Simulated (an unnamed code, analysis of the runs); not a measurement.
# A homologous series of junctions, from (CH2)2 chain with isocyanide ends, between Au (111) faces with adatoms, part 3 of 5

Aim: the decay constant of the conductance with molecular length.

unnamed code; DFT PBE, plane waves, PAW; relaxation of a junction, electrodes held but for their tips (the session's first sound run).

So far, conductance of the junction (G₀): step 3 (the open system, 84 atoms, molecule alkane C2, isocyanide …) 0.00110.

**5. Relaxing the junction, 90 atoms, molecule alkane C4, isocyanide ends, units 4**

This step: DFT PBE, plane waves, PAW; relaxation of a junction, electrodes held but for their tips (unnamed code).

System of this step: (CH2)4 chain with isocyanide ends, between Au (111) faces with adatoms. The cell holds 90 atoms: 74 Au, 6 C, 2 N and 8 H. Cell: a = 8.825 Å, b = 8.825 Å, c = 33.494 Å, α = 90.0°, β = 90.0°, γ = 60.0°. Electrodes: Au (111) 3x3 face with an adatom; the apex atoms were set 12.214 Å apart; the free molecule is [C-]#[N+]CCCC[N+]#[C-]. Regions: lower lead, 37 atoms (37 Au); bridge, 16 atoms (6 C, 2 N and 8 H); upper lead, 37 atoms (37 Au). The structure is stacked along c, and the current runs across the ab planes.

The bridge and the electrodes' tips relax, while 72 atoms stay at the lead's spacing, so that the ends still repeat as a lead.

File input.yaml:

```yaml
crystal:
  lattice:
    - [8.8246926292, 0.0, 0.0]
    - [4.4123463146, 7.6424079975, 0.0]
    - [0.0, 0.0, 33.4942265379]
  atoms:
    - { symbol: Au, position: [0.722222222, 0.722222222, 0.0] }
    - { symbol: Au, position: [0.722222222, 0.055555556, 0.0] }
    - { symbol: Au, position: [0.722222222, 0.388888889, 0.0] }
    - { symbol: Au, position: [0.055555556, 0.722222222, 0.0] }
    - { symbol: Au, position: [0.055555556, 0.055555556, 0.0] }
    - { symbol: Au, position: [0.055555556, 0.388888889, 0.0] }
    - { symbol: Au, position: [0.388888889, 0.722222222, 0.0] }
    - { symbol: Au, position: [0.388888889, 0.055555556, 0.0] }
    - { symbol: Au, position: [0.388888889, 0.388888889, 0.0] }
    - { symbol: Au, position: [0.833333333, 0.833333333, 0.071707198] }
    - { symbol: Au, position: [0.833333333, 0.166666667, 0.071707198] }
    - { symbol: Au, position: [0.833333333, 0.5, 0.071707198] }
    - { symbol: Au, position: [0.166666667, 0.833333333, 0.071707198] }
    - { symbol: Au, position: [0.166666667, 0.166666667, 0.071707198] }
    - { symbol: Au, position: [0.166666667, 0.5, 0.071707198] }
    - { symbol: Au, position: [0.5, 0.833333333, 0.071707198] }
    - { symbol: Au, position: [0.5, 0.166666667, 0.071707198] }
    - { symbol: Au, position: [0.5, 0.5, 0.071707198] }
    - { symbol: Au, position: [0.944444444, 0.944444444, 0.143414395] }
    - { symbol: Au, position: [0.944444444, 0.277777778, 0.143414395] }
    - { symbol: Au, position: [0.944444444, 0.611111111, 0.143414395] }
    - { symbol: Au, position: [0.277777778, 0.944444444, 0.143414395] }
    - { symbol: Au, position: [0.277777778, 0.277777778, 0.143414395] }
    - { symbol: Au, position: [0.277777778, 0.611111111, 0.143414395] }
    - { symbol: Au, position: [0.611111111, 0.944444444, 0.143414395] }
    - { symbol: Au, position: [0.611111111, 0.277777778, 0.143414395] }
    - { symbol: Au, position: [0.611111111, 0.611111111, 0.143414395] }
    - { symbol: Au, position: [0.055555556, 0.055555556, 0.215121593] }
    - { symbol: Au, position: [0.055555556, 0.388888889, 0.215121593] }
    - { symbol: Au, position: [0.055555556, 0.722222222, 0.215121593] }
    - { symbol: Au, position: [0.388888889, 0.055555556, 0.215121593] }
    - { symbol: Au, position: [0.388888889, 0.388888889, 0.215121593] }
    - { symbol: Au, position: [0.388888889, 0.722222222, 0.215121593] }
    - { symbol: Au, position: [0.722222222, 0.055555556, 0.215121593] }
    - { symbol: Au, position: [0.722222222, 0.388888889, 0.215121593] }
    - { symbol: Au, position: [0.722222222, 0.722222222, 0.215121593] }
    - { symbol: Au, position: [0.5, 0.5, 0.281809286] }
    - { symbol: C, position: [0.445727594, 0.50000007, 0.340865556] }
    - { symbol: "N", position: [0.414489723, 0.50000011, 0.374856902] }
    - { symbol: C, position: [0.375616688, 0.500000154, 0.41636048] }
    - { symbol: C, position: [0.518792785, 0.500000053, 0.441894525] }
    - { symbol: C, position: [0.481207332, 0.499999968, 0.486398282] }
    - { symbol: C, position: [0.624383288, 0.500000133, 0.51193233] }
    - { symbol: "N", position: [0.58551027, 0.500000095, 0.553435906] }
    - { symbol: C, position: [0.554272402, 0.50000006, 0.58742725] }
    - { symbol: H, position: [0.364632178, 0.384034503, 0.422667225] }
    - { symbol: H, position: [0.248666614, 0.615965937, 0.422667219] }
    - { symbol: H, position: [0.645204613, 0.384906096, 0.434546358] }
    - { symbol: H, position: [0.530110705, 0.615094, 0.434546381] }
    - { symbol: H, position: [0.469889601, 0.384905916, 0.493746432] }
    - { symbol: H, position: [0.354795417, 0.61509382, 0.493746442] }
    - { symbol: H, position: [0.635367551, 0.615965934, 0.50562559] }
    - { symbol: H, position: [0.75133347, 0.384034498, 0.50562559] }
    - { symbol: Au, position: [0.5, 0.5, 0.646483516] }
    - { symbol: Au, position: [0.277777778, 0.277777778, 0.71317121] }
    - { symbol: Au, position: [0.277777778, 0.611111111, 0.71317121] }
    - { symbol: Au, position: [0.277777778, 0.944444444, 0.71317121] }
    - { symbol: Au, position: [0.611111111, 0.277777778, 0.71317121] }
    - { symbol: Au, position: [0.611111111, 0.611111111, 0.71317121] }
    - { symbol: Au, position: [0.611111111, 0.944444444, 0.71317121] }
    - { symbol: Au, position: [0.944444444, 0.277777778, 0.71317121] }
    - { symbol: Au, position: [0.944444444, 0.611111111, 0.71317121] }
    - { symbol: Au, position: [0.944444444, 0.944444444, 0.71317121] }
    - { symbol: Au, position: [0.388888889, 0.388888889, 0.784878407] }
    - { symbol: Au, position: [0.388888889, 0.722222222, 0.784878407] }
    - { symbol: Au, position: [0.388888889, 0.055555556, 0.784878407] }
    - { symbol: Au, position: [0.722222222, 0.388888889, 0.784878407] }
    - { symbol: Au, position: [0.722222222, 0.722222222, 0.784878407] }
    - { symbol: Au, position: [0.722222222, 0.055555556, 0.784878407] }
    - { symbol: Au, position: [0.055555556, 0.388888889, 0.784878407] }
    - { symbol: Au, position: [0.055555556, 0.722222222, 0.784878407] }
    - { symbol: Au, position: [0.055555556, 0.055555556, 0.784878407] }
    - { symbol: Au, position: [0.5, 0.5, 0.856585605] }
    - { symbol: Au, position: [0.5, 0.833333333, 0.856585605] }
    - { symbol: Au, position: [0.5, 0.166666667, 0.856585605] }
    - { symbol: Au, position: [0.833333333, 0.5, 0.856585605] }
    - { symbol: Au, position: [0.833333333, 0.833333333, 0.856585605] }
    - { symbol: Au, position: [0.833333333, 0.166666667, 0.856585605] }
    - { symbol: Au, position: [0.166666667, 0.5, 0.856585605] }
    - { symbol: Au, position: [0.166666667, 0.833333333, 0.856585605] }
    - { symbol: Au, position: [0.166666667, 0.166666667, 0.856585605] }
    - { symbol: Au, position: [0.611111111, 0.611111111, 0.928292802] }
    - { symbol: Au, position: [0.611111111, 0.944444444, 0.928292802] }
    - { symbol: Au, position: [0.611111111, 0.277777778, 0.928292802] }
    - { symbol: Au, position: [0.944444444, 0.611111111, 0.928292802] }
    - { symbol: Au, position: [0.944444444, 0.944444444, 0.928292802] }
    - { symbol: Au, position: [0.944444444, 0.277777778, 0.928292802] }
    - { symbol: Au, position: [0.277777778, 0.611111111, 0.928292802] }
    - { symbol: Au, position: [0.277777778, 0.944444444, 0.928292802] }
    - { symbol: Au, position: [0.277777778, 0.277777778, 0.928292802] }
kpoints:
  mp_grid: { grid: [2, 2, 1] }
scf:
  occupations: { method: fermi_dirac, width: 0.1 }
hamiltonian:
  xc: pbe
relax:
  constraints:
    - { sites: [0, 1, 2, 3, 4, 5, 6, 7, 8, 9, 10, 11, 12, 13, 14, 15, 16, 17, 18, 19, 20, 21, 22, 23, 24, 25, 26, 27, 28, 29, 30, 31, 32, 33, 34, 35, 54, 55, 56, 57, 58, 59, 60, 61, 62, 63, 64, 65, 66, 67, 68, 69, 70, 71, 72, 73, 74, 75, 76, 77, 78, 79, 80, 81, 82, 83, 84, 85, 86, 87, 88, 89] }
  f_tol: 0.05
  max_steps: 35
```

Command:

```
> dft run input.yaml --threads 16 --pin off --max-ram 61440MiB --backend cuda --events-out ev --progress --plain --runs-dir out --max-vram 78GiB
```

Numbers of over 12 decimals in the logs are rounded to 6 here.

Output:

```text
[...]
SCF 1 converged in 7 iterations: F = -975441.588826 eV  dr2 = 5.16e-5
[...]
relax step   1: F+E_penalty+E_count = -975441.58882641 eV  Δ(F+E_penalty+E_count) = +0.000e0 eV  max|allowed force component| = 1.156e0 eV/Å  Δτ_max = 0.0000 Å  (7 SCF iters, dr2 threshold 6.25e-5 eV, accepted)
[...]
- { symbol: H, position: [0.621195, 0.615842, 0.509919] }
    - { symbol: H, position: [0.736945, 0.383975, 0.509928] }
    - { symbol: Au, position: [0.496218, 0.501543, 0.647333] }
    - { symbol: Au, position: [0.277777778, 0.277778, 0.713171] }
    - { symbol: Au, position: [0.277778, 0.611111, 0.713171] }
[...]
- { symbol: Au, position: [0.944444444, 0.277778, 0.928293] }
    - { symbol: Au, position: [0.277778, 0.611111, 0.928293] }
    - { symbol: Au, position: [0.277777778, 0.944444, 0.928293] }
    - { symbol: Au, position: [0.277777778, 0.277778, 0.928293] }
[key lines of the parts left out:]
SCF converged after 8 iterations
```

It took 10 s on 1 × NVIDIA GB200 with 16 threads of Arm Neoverse V2, shared host; peak memory 1.9 GiB; 31 s of CPU time.

Relaxation path:

| step | energy less that of the first step (eV) | largest force component (eV/Å) |
| --- | --- | --- |
| 1 | 0.0000 | 1.1565 |
| 2 | -0.1028 | 0.5082 |
| 3 | -0.1361 | 0.3190 |
| 4 | 0.0060 | 1.2914 |
| 5 | -0.1499 | 0.0451 |

Relaxation step 4 was tried and not accepted.

The atoms that moved most (Å):

| atom | dx | dy | dz | length |
| --- | --- | --- | --- | --- |
| C45 | -0.237 | 0.001 | 0.068 | 0.247 |
| C38 | 0.237 | -0.001 | -0.068 | 0.247 |
| N44 | -0.219 | 0.001 | 0.066 | 0.228 |
| N39 | 0.219 | -0.001 | -0.066 | 0.228 |
| H53 | -0.127 | 0.000 | 0.144 | 0.192 |
| H47 | 0.127 | 0.000 | -0.144 | 0.192 |
| H46 | 0.126 | 0.001 | -0.144 | 0.191 |
| H52 | -0.126 | -0.001 | 0.144 | 0.191 |

The largest force component on a free atom ends at 0.045 eV/Å, under the limit of 0.05. The apex atoms end 12.27 Å apart, and their nearest bridge atoms lie at 1.96 Å (Au–C) and 1.96 Å (Au–C).

**6. Transmission between the leads, 90 atoms, molecule alkane C4, isocyanide ends, units 4**

This step: DFT PBE, plane waves, PAW; transmission of a junction between electrodes (unnamed code).

The transmission is computed for this geometry in the same way.

File input.yaml:

```yaml
crystal:
  lattice:
    - [8.8246926292, 0.0, 0.0]
    - [4.4123463146, 7.6424079975, 0.0]
    - [0.0, 0.0, 33.4942265379]
  atoms:
    - { symbol: Au, position: [0.722222222, 0.722222222, 8.0e-10] }
    - { symbol: Au, position: [0.722222222, 0.055555556, 8.0e-10] }
    - { symbol: Au, position: [0.722222222, 0.388888889, 8.0e-10] }
    - { symbol: Au, position: [0.055555556, 0.722222222, 8.0e-10] }
    - { symbol: Au, position: [0.055555556, 0.055555556, 8.0e-10] }
    - { symbol: Au, position: [0.055555556, 0.388888889, 8.0e-10] }
    - { symbol: Au, position: [0.388888889, 0.722222222, 8.0e-10] }
    - { symbol: Au, position: [0.388888889, 0.055555556, 8.0e-10] }
    - { symbol: Au, position: [0.388888889, 0.388888889, 8.0e-10] }
    - { symbol: Au, position: [0.833333333, 0.833333333, 0.0717071983] }
    - { symbol: Au, position: [0.833333333, 0.166666667, 0.0717071983] }
    - { symbol: Au, position: [0.833333333, 0.5, 0.0717071983] }
    - { symbol: Au, position: [0.166666667, 0.833333333, 0.0717071983] }
    - { symbol: Au, position: [0.166666667, 0.166666667, 0.0717071983] }
    - { symbol: Au, position: [0.166666667, 0.5, 0.0717071983] }
    - { symbol: Au, position: [0.5, 0.833333333, 0.0717071983] }
    - { symbol: Au, position: [0.5, 0.166666667, 0.0717071983] }
    - { symbol: Au, position: [0.5, 0.5, 0.0717071983] }
    - { symbol: Au, position: [0.944444444, 0.944444444, 0.1434143958] }
    - { symbol: Au, position: [0.944444444, 0.277777778, 0.1434143958] }
    - { symbol: Au, position: [0.944444444, 0.611111111, 0.1434143958] }
    - { symbol: Au, position: [0.277777778, 0.944444444, 0.1434143958] }
    - { symbol: Au, position: [0.277777778, 0.277777778, 0.1434143958] }
    - { symbol: Au, position: [0.277777778, 0.611111111, 0.1434143958] }
    - { symbol: Au, position: [0.611111111, 0.944444444, 0.1434143958] }
    - { symbol: Au, position: [0.611111111, 0.277777778, 0.1434143958] }
    - { symbol: Au, position: [0.611111111, 0.611111111, 0.1434143958] }
    - { symbol: Au, position: [0.055555556, 0.055555556, 0.2151215933] }
    - { symbol: Au, position: [0.055555556, 0.388888889, 0.2151215933] }
    - { symbol: Au, position: [0.055555556, 0.722222222, 0.2151215933] }
    - { symbol: Au, position: [0.388888889, 0.055555556, 0.2151215933] }
    - { symbol: Au, position: [0.388888889, 0.388888889, 0.2151215933] }
    - { symbol: Au, position: [0.388888889, 0.722222222, 0.2151215933] }
    - { symbol: Au, position: [0.722222222, 0.055555556, 0.2151215933] }
    - { symbol: Au, position: [0.722222222, 0.388888889, 0.2151215933] }
    - { symbol: Au, position: [0.722222222, 0.722222222, 0.2151215933] }
    - { symbol: Au, position: [0.5037820986, 0.4984571574, 0.2809601299] }
    - { symbol: C, position: [0.4726885428, 0.4998364119, 0.3388484075] }
    - { symbol: "N", position: [0.4393050283, 0.4999227398, 0.3728780157] }
    - { symbol: C, position: [0.3926375696, 0.5000099931, 0.4133589328] }
    - { symbol: C, position: [0.5270060114, 0.4998931248, 0.4424530016] }
    - { symbol: C, position: [0.4729939886, 0.5001068752, 0.485839802] }
    - { symbol: C, position: [0.6073624304, 0.4999900069, 0.5149338708] }
    - { symbol: "N", position: [0.5606949717, 0.5000772602, 0.5554147879] }
    - { symbol: C, position: [0.5273114572, 0.5001635881, 0.5894443961] }
    - { symbol: H, position: [0.3788046071, 0.3841576652, 0.4183736468] }
    - { symbol: H, position: [0.2630549953, 0.6160248706, 0.4183650829] }
    - { symbol: H, position: [0.6555182149, 0.3841609839, 0.4364724411] }
    - { symbol: H, position: [0.5401604741, 0.6153807422, 0.4364336172] }
    - { symbol: H, position: [0.4598395259, 0.3846192578, 0.4918591864] }
    - { symbol: H, position: [0.3444817851, 0.6158390161, 0.4918203625] }
    - { symbol: H, position: [0.6211953929, 0.6158423348, 0.5099191568] }
    - { symbol: H, position: [0.7369450047, 0.3839751294, 0.5099277207] }
    - { symbol: Au, position: [0.4962179014, 0.5015428426, 0.6473326737] }
    - { symbol: Au, position: [0.277777778, 0.277777778, 0.7131712103] }
    - { symbol: Au, position: [0.277777778, 0.611111111, 0.7131712103] }
    - { symbol: Au, position: [0.277777778, 0.944444444, 0.7131712103] }
    - { symbol: Au, position: [0.611111111, 0.277777778, 0.7131712103] }
    - { symbol: Au, position: [0.611111111, 0.611111111, 0.7131712103] }
    - { symbol: Au, position: [0.611111111, 0.944444444, 0.7131712103] }
    - { symbol: Au, position: [0.944444444, 0.277777778, 0.7131712103] }
    - { symbol: Au, position: [0.944444444, 0.611111111, 0.7131712103] }
    - { symbol: Au, position: [0.944444444, 0.944444444, 0.7131712103] }
    - { symbol: Au, position: [0.388888889, 0.388888889, 0.7848784078] }
    - { symbol: Au, position: [0.388888889, 0.722222222, 0.7848784078] }
    - { symbol: Au, position: [0.388888889, 0.055555556, 0.7848784078] }
    - { symbol: Au, position: [0.722222222, 0.388888889, 0.7848784078] }
    - { symbol: Au, position: [0.722222222, 0.722222222, 0.7848784078] }
    - { symbol: Au, position: [0.722222222, 0.055555556, 0.7848784078] }
    - { symbol: Au, position: [0.055555556, 0.388888889, 0.7848784078] }
    - { symbol: Au, position: [0.055555556, 0.722222222, 0.7848784078] }
    - { symbol: Au, position: [0.055555556, 0.055555556, 0.7848784078] }
    - { symbol: Au, position: [0.5, 0.5, 0.8565856053] }
    - { symbol: Au, position: [0.5, 0.833333333, 0.8565856053] }
    - { symbol: Au, position: [0.5, 0.166666667, 0.8565856053] }
    - { symbol: Au, position: [0.833333333, 0.5, 0.8565856053] }
    - { symbol: Au, position: [0.833333333, 0.833333333, 0.8565856053] }
    - { symbol: Au, position: [0.833333333, 0.166666667, 0.8565856053] }
    - { symbol: Au, position: [0.166666667, 0.5, 0.8565856053] }
    - { symbol: Au, position: [0.166666667, 0.833333333, 0.8565856053] }
    - { symbol: Au, position: [0.166666667, 0.166666667, 0.8565856053] }
    - { symbol: Au, position: [0.611111111, 0.611111111, 0.9282928028] }
    - { symbol: Au, position: [0.611111111, 0.944444444, 0.9282928028] }
    - { symbol: Au, position: [0.611111111, 0.277777778, 0.9282928028] }
    - { symbol: Au, position: [0.944444444, 0.611111111, 0.9282928028] }
    - { symbol: Au, position: [0.944444444, 0.944444444, 0.9282928028] }
    - { symbol: Au, position: [0.944444444, 0.277777778, 0.9282928028] }
    - { symbol: Au, position: [0.277777778, 0.611111111, 0.9282928028] }
    - { symbol: Au, position: [0.277777778, 0.944444444, 0.9282928028] }
    - { symbol: Au, position: [0.277777778, 0.277777778, 0.9282928028] }
kpoints:
  mp_grid: { grid: [4, 4, 1] }
scf:
  occupations: { method: fermi_dirac, width: 0.1 }
hamiltonian:
  xc: pbe
output:
  transmission: { leads: [[81, 0]], e_range: [-0.7, 0.7], de: 0.035, kmesh: [4, 4] }
  dos: { projected: true, e_range: [-5, 4] }
  write_potential: true
  write_density: true
  volumetric_format: npy
```

Output:

```text
[...]
Crystal: 90 atoms, lattice volume = 2258.914 Å³
Basis set: ecut = 420 eV, 44169 PW (Γ)
Bands: 869, of which v1, the nominal top of the filled ones, is band 724 counted from 1 (723 counted from 0)
Symmetry: 2 space group operations
[...]
k-points: 10 of 16
[...]
transmission: 520 of 520 steps passed
[...]
SCF converged after 9 iterations
[...]
--- Transmission ---
  basis      : 595 plane waves across, 52 finite elements along
  points     : 10, standing for a mesh of 4 x 4
  on the GPU : 10 of these points
[...]
filled         : 1.0 meV under the level at which it is neutral
    channels       : 7.687500e0 a spin
[...]
junction   : crystal 0 to crystal 0, -0.50 to 30.59 Å
    transmission   : 1.301248e-4 a spin
[...]
resistance     : 6.6209e1 Ω µm² beyond half of each lead's own
```

The job ended after 3.2 min (1 × NVIDIA GB200 with 16 threads; peak memory 19 GiB; 25 min of CPU time).

The conductance is 1.3e-4 G₀. The conductance is 0.12 times that of the last run that gave one. The lead's Hamiltonian steps by 21.6 meV, which the program lets pass, though it counts in the error estimate. The largest term of the program's error estimate is 159 %, from band edges of the leads and from resonances.

**7. Landauer integrals, 90 atoms**

This step: Landauer integrals over the computed T(E), interpolated linearly between its energies (analysis of the runs above).

T(E) held rigid; rough near sharp steps of T(E). Table of conductance at 300 K by shift of the leads' level:

| shift of the leads' level (eV) | conductance at 300 K (G₀) |
| --- | --- |
| -0.350 | 7.4e-5 |
| -0.300 | 7.5e-5 |
| -0.250 | 7.9e-5 |
| -0.200 | 8.6e-5 |
| -0.150 | 9.4e-5 |
| -0.100 | 1.0e-4 |
| -0.050 | 1.2e-4 |
| 0.000 | 1.3e-4 |
| 0.050 | 1.5e-4 |
| 0.100 | 1.7e-4 |
| 0.150 | 2.0e-4 |
| 0.200 | 2.7e-4 |
| 0.250 | 3.5e-4 |
| 0.300 | 3.4e-4 |
| 0.350 | 2.9e-4 |

The thermopower is -17.9 μV/K. The Lorenz ratio is 1.02, where the Wiedemann-Franz law gives 1. These values rest on a semilocal level alignment and on the mesh across the current. Moving the level by up to 0.1 eV either way gives -24 to -16 μV/K.

[end of part 3 of 5]

[Logs are printed without paths, hosts, clocks, repeated set-up lines and the standing remarks that a program may print on its own settings, such as how far it seeks lower states.]

[Hosts, paths, dates, database ids (printed as entryN), source tags and the programs' standing remarks are cut or masked in the printed files.]
